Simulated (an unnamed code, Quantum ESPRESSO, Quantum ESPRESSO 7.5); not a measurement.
**K(110), 5 layers, one monolayer of Si on longbridge sites: vacuum level and surface dipole**

Aim: the work function of each face of K(110), 5 layers, one monolayer of Si on longbridge sites, and how it moves with functional, pseudopotentials and boundary condition.

Method: plane-wave DFT, PBE, GBRV ultrasoft pseudopotentials (geometry and cross-check by the unnamed code with PAW datasets; geometry under PBE), in Quantum ESPRESSO 7.5.

**1. Starting point**

The cell holds 6 atoms: 5 K and 1 Si. Cell: a = 4.529 Å, b = 4.529 Å, c = 33.793 Å, α = 90.0°, β = 90.0°, γ = 70.5°. It derives from K. Vacuum lies along c.

Structure file:

```cif
data_structure
_symmetry_space_group_name_H-M 'P 1'
_symmetry_Int_Tables_number 1
_cell_length_a 4.5293
_cell_length_b 4.5293
_cell_length_c 33.7927
_cell_angle_alpha 90.000
_cell_angle_beta 90.000
_cell_angle_gamma 70.529
_cell_volume 653.60
loop_
_atom_site_label
_atom_site_type_symbol
_atom_site_fract_x
_atom_site_fract_y
_atom_site_fract_z
_atom_site_occupancy
K1 K 0.00000 0.00000 0.24562 1
K2 K 0.50000 0.50000 0.35505 1
K3 K 0.00000 0.00000 0.46449 1
K4 K 0.50000 0.50000 0.57393 1
K5 K 0.00000 0.00000 0.68336 1
Si6 Si 0.50000 0.50000 0.73480 1
```

**2. Relaxation with the unnamed code**

The geometry comes first, from a plane-wave PAW code, so that the later runs on this slab share one structure.

File input.yaml:

```yaml
crystal:
  lattice:
    - [3.6981684656, -2.615, 0.0]
    - [3.6981684656, 2.615, 0.0]
    - [0.0, 0.0, 33.7926738624]
  atoms:
    - { symbol: K, position: [0.0, 0.0, 0.2456153672] }
    - { symbol: K, position: [0.5, 0.5, 0.3550523559] }
    - { symbol: K, position: [0.0, 0.0, 0.4644893445] }
    - { symbol: K, position: [0.5, 0.5, 0.5739263331] }
    - { symbol: K, position: [0.0, 0.0, 0.6833633218] }
    - { symbol: Si, position: [0.5, 0.5, 0.7348008107] }
kpoints:
  mp_grid: { grid: [6, 6, 1] }
hamiltonian:
  xc: pbe
scf:
  occupations: { method: fermi_dirac, width: 0.1 }
  convergence: { dr2_threshold: 1.0e-08 }
efield:
  axis: 3
  dipole_correction: true
  ramp_position: 0.97
  ramp_width: 0.04
relax:
  f_tol: 0.01
  constraints: [{ sites: [0, 1, 2] }]
output:
  write_potential: true
  write_density: true
  volumetric_format: npy
```

Started as:

```console
> dft run input.yaml --threads 4 --pin off --max-ram 8192MiB --backend cpu --events-out ev --progress --plain --runs-dir out
```

Numbers of over 12 decimals in the logs are rounded to 6 here.

What it wrote:

```text
Engine: dft, x86_64-unknown-linux-gnu
Pseudopotentials: kind: paw
Pseudopotential: K, paw, valence charge 9, recommended cutoff 420 eV (normal), K.paw
Pseudopotential: Si, paw, valence charge 4, recommended cutoff 420 eV (normal), Si.paw
Functional definition: PBE
  parameter kappa = 0.804
  parameter beta = 0.066725
  exchange = pbe_x(kappa = kappa, mu = beta*pi^2/3)
  correlation = pbe_c(beta = beta)
Crystal: 6 atoms, lattice volume = 653.598 Å³
Basis set: ecut = 420 eV, 12849 PW (Γ), exchange–correlation on 64×64×480 points (8 copies of the dense FFT grid, shifted against one another)
Bands: 31, of which v1, the nominal top of the filled ones, is band 25 counted from 1 (24 counted from 0)
Symmetry: 4 space group operations
Space group: Cmm2 (ITA 35), of the structure as read, at distance tolerance 8.7e-5 Å
k-points: 13 of 36
Non-local potential: K, projectors of the file, l = 0: 3, l = 1: 2, l = 2: 2
Non-local potential: Si, projectors of the file, l = 0: 2, l = 1: 2, l = 2: 2
PAW form: soft (Blöchl's): semilocal exchange-correlation on the pseudo side does not see the compensation charge
PAW one-centre angular grid: K, 110 points (default); XC on 64 Gauss nodes
PAW one-centre angular grid: Si, 110 points (default); XC on 64 Gauss nodes
Initial density: superposition of atomic densities (neutral atoms: chi_scale 0, normalization atom), corrected by the library's trained network
Initial wavefunctions: pseudopotential atomic-orbital guess
Functional: x = pbe(κ = 0.804, μ = 0.219515), c = pbe(β = 0.066725)
SCF iter   1: F=—  HF=-8321.780303 eV  |F-HF|=—  |Δ(HF+E_count)|=         —  Δρ=6.14e-3  dr2=1.64e1  ethr=1.77e-3  p=-0.142 e·Å  D=-3.92e-2 V/Å  ΔV_dip=1.32 eV  dr2_dipole=1.50e1  V_vac-E_F(+/−)=4.21/2.88 eV  ⟨swp⟩=12.8  Hψ=2223  notcnv=0
efield: sawtooth ramp at fractional position 0.9700 (set: `efield.ramp_position`, or a place that a band, a saddle search or an elastic batch's reference lends), width 0.0400; the density the first Hamiltonian is built on has a dipole p = -0.142 e·Å; the dipole correction subtracts the counter field D = -3.92e-2 V/Å, which shifts the + side's vacuum level by +1.32 eV against the − side's; the planar-averaged density in the ramp window peaks in size at 1.4e-5 e/Å³
preconditioner: auto → LDOS  [metal: Δε(μ)=0.051 eV  Ē_g=1.766 eV  σ=0.100 eV  W_gap=0.13  n_scr=72 (ndim 8)  ℏωp=3.8 eV  f_vac=0.383  D(μ)=6.27/eV (n_scr^D=14)  β→1.0]
SCF iter   2: F=—  HF=-8321.565276 eV  |F-HF|=—  |Δ(HF+E_count)|=   2.15e-1  Δρ=1.87e-3  dr2=4.83e-1  ethr=1.77e-3  p=-0.261 e·Å  D=-7.22e-2 V/Å  ΔV_dip=2.44 eV  dr2_dipole=3.84e-1  V_vac-E_F(+/−)=4.79/2.35 eV  ⟨swp⟩=1.2  Hψ=509  notcnv=0
SCF iter   3: F=—  HF=-8321.557947 eV  |F-HF|=—  |Δ(HF+E_count)|=   7.33e-3  Δρ=5.23e-4  dr2=1.29e-2  ethr=9.85e-4  p=-0.252 e·Å  D=-6.97e-2 V/Å  ΔV_dip=2.35 eV  dr2_dipole=4.92e-3  V_vac-E_F(+/−)=4.76/2.41 eV  ⟨swp⟩=1.2  Hψ=406  notcnv=0
SCF iter   4: F=—  HF=-8321.557476 eV  |F-HF|=—  |Δ(HF+E_count)|=   4.71e-4  Δρ=1.88e-4  dr2=7.06e-4  ethr=2.63e-5  p=-0.254 e·Å  D=-7.04e-2 V/Å  ΔV_dip=2.38 eV  dr2_dipole=7.82e-7  V_vac-E_F(+/−)=4.79/2.41 eV  ⟨swp⟩=1.0  Hψ=403  notcnv=0
SCF iter   5: F=—  HF=-8321.557402 eV  |F-HF|=—  |Δ(HF+E_count)|=   7.42e-5  Δρ=1.18e-4  dr2=1.44e-4  ethr=1.44e-6  p=-0.259 e·Å  D=-7.17e-2 V/Å  ΔV_dip=2.42 eV  dr2_dipole=1.41e-5  V_vac-E_F(+/−)=4.83/2.40 eV  ⟨swp⟩=2.0  Hψ=630  notcnv=0
SCF iter   6: F=—  HF=-8321.557382 eV  |F-HF|=—  |Δ(HF+E_count)|=   2.04e-5  Δρ=4.33e-5  dr2=9.18e-5  ethr=2.94e-7  p=-0.260 e·Å  D=-7.21e-2 V/Å  ΔV_dip=2.44 eV  dr2_dipole=6.81e-5  V_vac-E_F(+/−)=4.84/2.40 eV  ⟨swp⟩=2.1  Hψ=640  notcnv=0
SCF iter   7: F=—  HF=-8321.557402 eV  |F-HF|=—  |Δ(HF+E_count)|=   2.03e-5  Δρ=1.38e-5  dr2=3.24e-6  ethr=1.87e-7  p=-0.261 e·Å  D=-7.22e-2 V/Å  ΔV_dip=2.44 eV  dr2_dipole=1.92e-8  V_vac-E_F(+/−)=4.84/2.40 eV  ⟨swp⟩=1.0  Hψ=403  notcnv=0
SCF iter   8: F=—  HF=-8321.557447 eV  |F-HF|=—  |Δ(HF+E_count)|=   4.49e-5  Δρ=4.18e-6  dr2=1.05e-6  ethr=6.61e-9  p=-0.261 e·Å  D=-7.22e-2 V/Å  ΔV_dip=2.44 eV  dr2_dipole=7.75e-7  V_vac-E_F(+/−)=4.84/2.40 eV  ⟨swp⟩=2.0  Hψ=526  notcnv=0
SCF iter   9: F=—  HF=-8321.557447 eV  |F-HF|=—  |Δ(HF+E_count)|=   1.09e-7  Δρ=3.13e-6  dr2=1.79e-7  ethr=2.14e-9  p=-0.261 e·Å  D=-7.22e-2 V/Å  ΔV_dip=2.44 eV  dr2_dipole=5.97e-8  V_vac-E_F(+/−)=4.84/2.40 eV  ⟨swp⟩=2.0  Hψ=442  notcnv=0
SCF iter  10: F=—  HF=-8321.557447 eV  |F-HF|=—  |Δ(HF+E_count)|=   3.87e-9  Δρ=6.03e-7  dr2=1.71e-8  ethr=3.66e-10  p=-0.261 e·Å  D=-7.22e-2 V/Å  ΔV_dip=2.44 eV  dr2_dipole=7.00e-9  V_vac-E_F(+/−)=4.84/2.40 eV  ⟨swp⟩=2.3  Hψ=551  notcnv=0
SCF iter  11: F=-8321.557447 eV  HF=-8321.557447 eV  |F-HF|=5.64e-11  |Δ(HF+E_count)|=   3.39e-9  Δρ=3.01e-7  dr2=1.12e-9  ethr=2.04e-11  p=-0.261 e·Å  D=-7.22e-2 V/Å  ΔV_dip=2.44 eV  dr2_dipole=1.62e-11  V_vac-E_F(+/−)=4.84/2.40 eV  ⟨swp⟩=10.2  Hψ=2564  notcnv=0
SCF 1 converged in 11 iterations: F = -8321.557447 eV  dr2 = 1.12e-9
  greatest PAW one-centre occupation: 0.988 electrons in one spin orbital (limit 2), on the K atom at site 0 (counted from 0), in its partial waves of l = 0
relax step   1: F+E_penalty+E_count = -8321.55744696 eV  Δ(F+E_penalty+E_count) = +0.000e0 eV  max|allowed force component| = 9.957e-2 eV/Å  Δτ_max = 0.0000 Å  (11 SCF iters, accepted)
Initial density: handed on by an earlier stage of this run
Initial wavefunctions: those handed on with the density
iter 1 solved again at ethr=1.57e-5 eV; its pass at ethr=3.10e-3 eV (dr2=7.67e-3 eV) is discarded
SCF iter   1: F=—  HF=-8321.559777 eV  |F-HF|=—  |Δ(HF+E_count)|=         —  Δρ=1.60e-4  dr2=7.49e-3  ethr=1.57e-5  p=-0.261 e·Å  D=-7.22e-2 V/Å  ΔV_dip=2.44 eV  dr2_dipole=5.80e-3  V_vac-E_F(+/−)=4.84/2.40 eV  ⟨swp⟩=1.0  Hψ=1152  notcnv=0
efield: sawtooth ramp at fractional position 0.9700 (set: `efield.ramp_position`, or a place that a band, a saddle search or an elastic batch's reference lends), width 0.0400; the density the first Hamiltonian is built on has a dipole p = -0.261 e·Å; the dipole correction subtracts the counter field D = -7.22e-2 V/Å, which shifts the + side's vacuum level by +2.44 eV against the − side's; the planar-averaged density in the ramp window peaks in size at 2.2e-6 e/Å³
preconditioner: auto → LDOS  [metal: Δε(μ)=0.030 eV  Ē_g=1.646 eV  σ=0.100 eV  W_gap=0.08  n_scr=72 (ndim 8)  ℏωp=3.8 eV  f_vac=0.384  D(μ)=7.84/eV (n_scr^D=18)  β→1.0]
[...]
SCF iter   3: F=—  HF=-8321.562439 eV  |F-HF|=—  |Δ(HF+E_count)|=   4.14e-6  Δρ=6.09e-5  dr2=2.26e-4  ethr=1.12e-6  p=-0.260 e·Å  D=-7.21e-2 V/Å  ΔV_dip=2.43 eV  dr2_dipole=8.45e-5  V_vac-E_F(+/−)=4.84/2.40 eV  ⟨swp⟩=1.9  Hψ=448  notcnv=0
SCF iter   4: F=—  HF=-8321.562431 eV  |F-HF|=—  |Δ(HF+E_count)|=   7.97e-6  Δρ=2.95e-5  dr2=4.77e-5  ethr=4.60e-7  p=-0.261 e·Å  D=-7.22e-2 V/Å  ΔV_dip=2.44 eV  dr2_dipole=2.72e-5  V_vac-E_F(+/−)=4.84/2.40 eV  ⟨swp⟩=1.1  Hψ=404  notcnv=0
SCF iter   5: F=—  HF=-8321.562451 eV  |F-HF|=—  |Δ(HF+E_count)|=   2.03e-5  Δρ=1.02e-5  dr2=6.93e-6  ethr=9.73e-8  p=-0.261 e·Å  D=-7.23e-2 V/Å  ΔV_dip=2.44 eV  dr2_dipole=3.64e-6  V_vac-E_F(+/−)=4.84/2.40 eV  ⟨swp⟩=1.0  Hψ=403  notcnv=0
SCF iter   6: F=—  HF=-8321.562490 eV  |F-HF|=—  |Δ(HF+E_count)|=   3.93e-5  Δρ=5.25e-6  dr2=8.02e-7  ethr=1.42e-8  p=-0.261 e·Å  D=-7.23e-2 V/Å  ΔV_dip=2.44 eV  dr2_dipole=2.99e-7  V_vac-E_F(+/−)=4.85/2.40 eV  ⟨swp⟩=1.9  Hψ=427  notcnv=0
SCF iter   7: F=—  HF=-8321.562490 eV  |F-HF|=—  |Δ(HF+E_count)|=   5.39e-8  Δρ=7.89e-7  dr2=2.90e-8  ethr=1.64e-9  p=-0.261 e·Å  D=-7.23e-2 V/Å  ΔV_dip=2.44 eV  dr2_dipole=8.88e-10  V_vac-E_F(+/−)=4.85/2.40 eV  ⟨swp⟩=2.0  Hψ=499  notcnv=0
SCF iter   8: F=-8321.562490 eV  HF=-8321.562490 eV  |F-HF|=3.91e-9  |Δ(HF+E_count)|=   2.30e-9  Δρ=4.23e-7  dr2=3.95e-9  ethr=2.04e-11  p=-0.261 e·Å  D=-7.23e-2 V/Å  ΔV_dip=2.44 eV  dr2_dipole=1.35e-9  V_vac-E_F(+/−)=4.85/2.40 eV  ⟨swp⟩=9.5  Hψ=2558  notcnv=0
SCF 3 converged in 8 iterations: F = -8321.562490 eV  dr2 = 3.95e-9
relax step   3: F+E_penalty+E_count = -8321.56249024 eV  Δ(F+E_penalty+E_count) = -2.760e-3 eV  max|allowed force component| = 5.097e-3 eV/Å  Δτ_max = 0.0384 Å  (8 SCF iters, accepted)
SCF iter   1: F=—  HF=-8321.562466 eV  |F-HF|=—  |Δ(HF+E_count)|=         —  Δρ=2.25e-5  dr2=1.71e-4  ethr=1.78e-5  p=-0.261 e·Å  D=-7.23e-2 V/Å  ΔV_dip=2.44 eV  dr2_dipole=1.00e-4  V_vac-E_F(+/−)=4.85/2.40 eV  ⟨swp⟩=2.0  Hψ=713  notcnv=0
efield: sawtooth ramp at fractional position 0.9700 (set: `efield.ramp_position`, or a place that a band, a saddle search or an elastic batch's reference lends), width 0.0400; the density the first Hamiltonian is built on has a dipole p = -0.261 e·Å; the dipole correction subtracts the counter field D = -7.23e-2 V/Å, which shifts the + side's vacuum level by +2.44 eV against the − side's; the planar-averaged density in the ramp window peaks in size at 2.2e-6 e/Å³
preconditioner: auto → LDOS  [metal: Δε(μ)=0.023 eV  Ē_g=1.648 eV  σ=0.100 eV  W_gap=0.06  n_scr=72 (ndim 8)  ℏωp=3.8 eV  f_vac=0.383  D(μ)=7.87/eV (n_scr^D=18)  β→1.0]
SCF iter   2: F=—  HF=-8321.562465 eV  |F-HF|=—  |Δ(HF+E_count)|=   1.48e-6  Δρ=9.38e-6  dr2=5.97e-6  ethr=3.49e-7  p=-0.261 e·Å  D=-7.24e-2 V/Å  ΔV_dip=2.45 eV  dr2_dipole=2.34e-6  V_vac-E_F(+/−)=4.85/2.40 eV  ⟨swp⟩=1.0  Hψ=507  notcnv=0
SCF iter   3: F=—  HF=-8321.562525 eV  |F-HF|=—  |Δ(HF+E_count)|=   6.02e-5  Δρ=7.21e-6  dr2=1.51e-6  ethr=1.22e-8  p=-0.261 e·Å  D=-7.24e-2 V/Å  ΔV_dip=2.45 eV  dr2_dipole=8.16e-7  V_vac-E_F(+/−)=4.85/2.40 eV  ⟨swp⟩=2.0  Hψ=444  notcnv=0
SCF iter   4: F=—  HF=-8321.562525 eV  |F-HF|=—  |Δ(HF+E_count)|=   1.48e-8  Δρ=2.23e-6  dr2=1.46e-7  ethr=3.08e-9  p=-0.261 e·Å  D=-7.24e-2 V/Å  ΔV_dip=2.45 eV  dr2_dipole=2.18e-8  V_vac-E_F(+/−)=4.85/2.40 eV  ⟨swp⟩=1.7  Hψ=544  notcnv=0
SCF iter   5: F=—  HF=-8321.562525 eV  |F-HF|=—  |Δ(HF+E_count)|=   5.25e-8  Δρ=1.63e-6  dr2=3.15e-8  ethr=2.97e-10  p=-0.261 e·Å  D=-7.23e-2 V/Å  ΔV_dip=2.44 eV  dr2_dipole=9.00e-10  V_vac-E_F(+/−)=4.85/2.40 eV  ⟨swp⟩=2.0  Hψ=514  notcnv=0
SCF iter   6: F=-8321.562525 eV  HF=-8321.562525 eV  |F-HF|=1.73e-10  |Δ(HF+E_count)|=   5.22e-9  Δρ=2.99e-7  dr2=1.96e-9  ethr=2.04e-11  p=-0.261 e·Å  D=-7.23e-2 V/Å  ΔV_dip=2.44 eV  dr2_dipole=2.34e-10  V_vac-E_F(+/−)=4.85/2.40 eV  ⟨swp⟩=9.2  Hψ=2459  notcnv=0
SCF 4 converged in 6 iterations: F = -8321.562525 eV  dr2 = 1.96e-9
relax step   4: F+E_penalty+E_count = -8321.56252506 eV  Δ(F+E_penalty+E_count) = -3.482e-5 eV  max|allowed force component| = 2.560e-3 eV/Å  Δτ_max = 0.0072 Å  (6 SCF iters, accepted)
NSCF: frozen V_eff on 13 k-points
the search or the solves at the SCF's close may have found levels that the self-consistency loop had missed (the run counts none). By its estimate they hold 5.06e-9 electrons. If any was missed, the energies and the density leave it out; if the run goes on with those levels, later outputs use occupations computed again with them
the band table was solved once a step of the walk had ended and its energy, with any forces and stress, was formed, with the checks that follow a solve (2079 applications of the Hamiltonian). They found nothing against the state; the energy, forces and stress were not computed again (output.eigenvalues in the input reference)
WARN: The output density's exchange-correlation potential varies sharply where the density is thin. Do not read a vacuum level from v_tot or v_xc, or from such a field of the output density. On a cell that repeats whose density bears no net charge and no dipole along the vacuum's axis use v_es (v_loc + v_h of the components); under efield.dipole_correction with no amplitude use v_es + v_field, which holds any externa [...]
SCF converged after 6 iterations
Free energy (F): -8321.562525 eV
Harris-Foulkes:  -8321.562525 eV  (|F-HF|=1.73e-10)
Internal energy: -8321.316092 eV  (E = F + TS)
E sigma→0 (E₀):  -8321.439308 eV
Entropy (-TS):   -0.246433 eV (-41.072 meV/atom)
Fermi energy:    -0.403995 eV
Dipole field:    D = -0.072332 V/Å  (p = -0.261266 e·Å, saw-weighted, corrected)
Work function:   Φ+ = 4.8460 eV   Φ− = 2.4017 eV
Levels:          The Fermi level and band energies are counted from a zero that moves with the ramp; work functions are not
--- Per-component energies (eV) ---
  E_band       = -819.297791
  E_kinetic    = 1296.180700
  E_local      = -15135.204679  (includes V_loc(G=0)·N_el)
  E_nonlocal   = 90.852382
  E_hartree    = 6966.314204
  E_xc         = -720.776391
  E_vxc        = -857.417360  (∫ρ·V_xc dr)
  E_paw        = -4420.942997  (= ΣΔE_a)
  E_vpaw       = -145.955816  (= ΣTr[D̂ρ^β])
  E_aug_tail   = -0.000009  (compensation charges beyond the density's cutoff)
  E_efield     = 0.009449  (sawtooth field / dipole correction)
  E_vefield    = -0.378225  (∫n·V_field dr)
  E_ewald      = 3602.251249
  E_smearing   = -0.246433  (= −TS)
  E_closure    = 0.000000  (closes the sum)
  Σ components = -8321.562525   (vs F -8321.562525, Δ=0.00e0)
--- Forces (eV/Å), atoms counted from 1 ---
  atom   1  K     -0.00000000     0.00000000    -0.00915824
  atom   2  K     -0.00000000     0.00000000    -0.00403903
  atom   3  K      0.00000000     0.00000000     0.01262124
  atom   4  K      0.00000000     0.00000000     0.00255994
  atom   5  K      0.00000000     0.00000000     0.00015682
  atom   6  Si    -0.00000000     0.00000000    -0.00213836
  max |Σ_I F_I| component: 2.37e-6 eV/Å
--- Band table (eV; the first three rows and the last of 13) ---
  k-point 0: bands = [... 21 lower, -2.4865, -2.1553, -1.6396, -1.1129, -0.5665, 0.2987, 0.3681, 0.9395, ... 2 higher]
  k-point 1: bands = [... 21 lower, -2.2265, -1.9048, -1.4100, -0.9131, -0.3594, -0.0780, 0.4602, 0.7173, ... 2 higher]
  k-point 2: bands = [... 21 lower, -1.4877, -1.2426, -0.9875, -0.6644, -0.3688, 0.2400, 0.5627, 0.8468, ... 2 higher]
  k-point 12: bands = [... 21 lower, -1.2039, -0.4020, -0.3302, 0.1704, 0.3528, 0.5175, 0.5339, 0.8494, ... 2 higher]
--- Relaxed structure (4 steps of the walk, 4 accepted, 0 SCFs on fresh bases) ---
  F+E_penalty+E_count = -8321.56252506 eV   max|allowed force component| = 2.560e-3 eV/Å
  atoms:
    - { symbol: K, position: [0.0, 0.0, 0.245615] }
    - { symbol: K, position: [0.5, 0.5, 0.3550523559] }
    - { symbol: K, position: [0.0, 0.0, 0.464489] }
    - { symbol: K, position: [0.5, 0.5, 0.575336] }
    - { symbol: K, position: [-1.0454577898748239e-18, -1.0454577898748239e-18, 0.681989] }
    - { symbol: Si, position: [0.5, 0.5, 0.736298] }
```

Elapsed: 12 s, on 4 threads of AMD EPYC 9R14 (Zen 4), shared host; peak memory 1 GiB.

The steps of the relaxation:

```
step  energy less that of the first step (eV)  largest force component (eV/Å)
   1                                   0.0000                          0.0996
   2                                  -0.0023                          0.0731
   3                                  -0.0050                          0.0051
   4                                  -0.0051                          0.0026
```

The atoms that moved most (Å):

```csv
atom,dx,dy,dz,length
Si6,0.000,0.000,0.051,0.051
K4,0.000,0.000,0.048,0.048
K5,0.000,0.000,-0.046,0.046
```

Final coordinates:

```xyz
6
Lattice="3.6982 -2.6150 0.0000 3.6982 2.6150 0.0000 0.0000 0.0000 33.7927" Properties=species:S:1:pos:R:3
K     0.0000    0.0000    8.3000
K     3.6982    0.0000   11.9982
K     0.0000    0.0000   15.6963
K     3.6982    0.0000   19.4421
K     0.0000    0.0000   23.0462
Si    3.6982    0.0000   24.8815
```

 Held were the atoms numbered 1, 2 and 3; the forces quoted are those on the free ones.

Numbers from this step:

* free energy: -8321.5625 eV
* energy at zero smearing: -8321.4393 eV
* smearing term TS: 0.2464 eV
* Fermi energy: -0.4040 eV
* symmetry operations: 4
* work function of the upper face: 4.846 eV
* work function of the lower face: 2.402 eV
* dipole along the normal: -0.2613 e·Å

(Continued in part 2 of 7.)

[Logs are printed without paths, hosts, clocks, repeated set-up lines and the standing remarks that a program may print on its own settings, such as how far it seeks lower states.]

[Hosts, paths, dates, database ids (printed as entryN), source tags and the programs' standing remarks are cut or masked in the printed files.]

[Maps of the electrostatic potential energy from the unnamed code leave out the sawtooth potential of an applied field or a dipole correction, so their vacuum need not be flat; planar profiles and work functions include it.]
